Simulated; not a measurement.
# CsPbCl3 (model cell, started as cubic perovskite with Pb in the octahedra), mode at Γ of 15.6i cm⁻¹, pattern of space group no. 12: energy from the parent against largest atomic shift, fitted and tested on a withheld row

System: CsPbCl3 (model cell, started as cubic perovskite with Pb in the octahedra), mode at Γ of 15.6i cm⁻¹, pattern of space group no. 12, 2 Cs, 2 Pb and 6 Cl in the cell. Cell as run: a = 8.084, b = 8.084, c = 8.084 Å, angles 121.0, 121.0, 88.4°, 10 atoms. From the study “CsPbCl3 in I4/mcm, a phase reached by a soft mode: following an unstable mode”.

Method: DFT PBE, scalar-relativistic, plane waves, PAW; PAW set soft_1. Settings shared by all rows: cutoff 420 eV, 6×6×6 k-mesh. How so shallow a well moves with the k mesh was not tested. Of the 2 patterns followed to their end from this parent, this one reaches the lowest energy. Another end point lies within 1 meV/atom; how such a difference moves with mesh and cutoff was not tested. Each path keeps the symmetry of its pattern, so a lower phase may lie along a pattern not tried. Spin-orbit coupling is left out, which can matter for the heavy elements here. The starting cell was built on a prototype and not taken from a measurement, so the phase need not exist.

Computed values, one withheld:

| largest atomic shift (Å) | energy from the parent (meV/atom) |
| --- | --- |
| 0 | 0.00 |
| 0.04 | -0.01 |
| 0.08 | -0.04 |
| 0.14 | ? |
| 0.22 | -0.12 |
| 0.32 | 0.29 |
| 0.45 | 2.59 |
| 0.6 | 10.46 |

**Question.** Fit the rows given and predict the energy from the parent at largest atomic shift = 0.14 Å.

**Law.** Measured from the parent, where it is zero, the energy is expanded in even powers of the amplitude, as for a mode whose two signs are alike. In symbols, E = c2 u² + c4 u⁴ + c6 u⁶, with energy from the parent in meV/atom.

**Fit.** Least squares on 6 rows gives c2 = -7.0889, c4 = 95.3154 and c6 = 14.1264.

| largest atomic shift (Å) | computed | fit | computed − fit |
| --- | --- | --- | --- |
| 0.04 | -0.01 | -0.011 | 0.001 |
| 0.08 | -0.04 | -0.041 | 0.001 |
| 0.22 | -0.12 | -0.118 | -0.002 |
| 0.32 | 0.29 | 0.289 | 0.001 |
| 0.45 | 2.59 | 2.590 | 0.000 |
| 0.6 | 10.46 | 10.460 | 0.000 |

The quadratic term is negative, so the parent is unstable along this mode; the fit's minimum lies at u = 0.192 Å, 0.131 meV/atom down.

**Prediction.** At largest atomic shift = 0.14 Å the law predicts -0.102 meV/atom. The computed value is -0.10 meV/atom, within one unit of its last digit of the prediction. The row lies between fitted rows, so this is an interpolation. The miss is of the size of the rounding of the printed values.

Wall times in the study that this comes from, which may hold more runs than are used here (PBE, CsPbCl3, cutoff 420 eV), all on 8 threads of Arm Neoverse V1, shared host:

| run | atoms | k-mesh | q-mesh | runs | wall time |
| --- | --- | --- | --- | --- | --- |
| SCF | 5 | 4×4×4 | – | 1 | 1.3 s |
| cell relaxation | 5 | 6×6×6 | – | 2 | 2.3 to 4.8 s each |
| DFPT phonons | 5 | 6×6×6 | – | 1 | 49 s |
| cell relaxation | 5 | 8×8×8 | – | 1 | 4 s |
| DFPT phonons | 5 | 8×8×8 | – | 1 | 93 s |
| DFPT phonons | 5 | 8×8×8 | 2×2×2 | 1 | 3.3 min |
| SCF | 10 | 6×6×6 | – | 39 | 3.7 to 15 s each |
| cell relaxation | 10 | 6×6×6 | – | 8 | 14 s to 2.2 min each |
| DFPT phonons | 10 | 6×6×6 | – | 4 | 8 to 14 min each |
| SCF | 10 | 6×4×4 | – | 8 | 5.6 to 7.2 s each |
| cell relaxation | 10 | 6×4×4 | – | 1 | 30 s |
| cell relaxation | 10 | 4×4×6 | – | 1 | 12 s |
| DFPT phonons | 10 | 4×4×6 | – | 1 | 4.4 min |

[Hosts, paths, dates, database ids (printed as entryN), source tags and the programs' standing remarks are cut or masked in the printed files.]
